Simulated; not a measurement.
Records of electronic-structure calculations.

### Stack of H-SiSi-H chair under honeycomb SnS, shifted by two thirds of the diagonal in a perpendicular field

The cell holds 6 atoms: 2 H, 2 Si, 1 S and 1 Sn. Cell: a = 3.814 Å, b = 3.814 Å, c = 26.074 Å, α = 90.0°, β = 90.0°, γ = 120.0°. Regions: layer 1: H-SiSi-H chair, 4 atoms (2 H and 2 Si); layer 2: honeycomb SnS, 2 atoms (1 S and 1 Sn). Vacuum lies along c.

```xyz
6
Lattice="3.8138 0.0000 0.0000 -1.9069 3.3029 0.0000 0.0000 0.0000 26.0744" Properties=species:S:1:pos:R:3
H     1.9069    1.1010    9.0000
Si    1.9069    1.1010   10.5004
Si    0.0000    2.2019   11.2497
H     0.0000    2.2019   12.7495
S     0.0000    2.2019   15.6449
Sn    0.0000    0.0000   17.0744
```

```
method                                        : plane-wave DFT, PBE-D4, built-in PAW (and 3 further levels or steps)
program                                       : unnamed code
settings of one run                           : cutoff 420 eV, 18×18×1 k-mesh, smearing width 0.02585 eV, 2 layers, PAW set soft 2
cost                                          : 11 runs, 7.9 min in all on 2 threads of Arm Neoverse V1, shared host (the runs of this entry)
notes                                         : The program’s warnings: xc potential rough in thin density. Semilocal functionals give gaps that are too small, and excitons are not included. Spin-orbit coupling is left out, which matters for the bands of elements this heavy.
gap without field                             : 0.615 eV
ionisation energy, upper face                 : 3.76 eV
electron affinity, upper face                 : 3.14 eV
step between the vacuum levels                : -1.25 eV
equivalent conductor thickness, atoms held    : 7.76 Å
equivalent conductor thickness, atoms relaxed : 7.83 Å
```

The induced dipole equals that of a perfect conductor 7.76 Å thick, while the outer atoms lie 8.07 Å apart; an out-of-plane ε follows only once a thickness t is chosen, by 1 − 1/ε = 7.76 Å / t. The two faces differ: the vacuum level above lies 1.25 eV lower than the one below.

[Logs are printed without paths, hosts, clocks, repeated set-up lines and the standing remarks that a program may print on its own settings, such as how far it seeks lower states.]

[Hosts, paths, dates, database ids (printed as entryN), source tags and the programs' standing remarks are cut or masked in the printed files.]

[Maps of the electrostatic potential energy from the program leave out the sawtooth potential of an applied field or a dipole correction, so their vacuum need not be flat; planar profiles and work functions include it.]
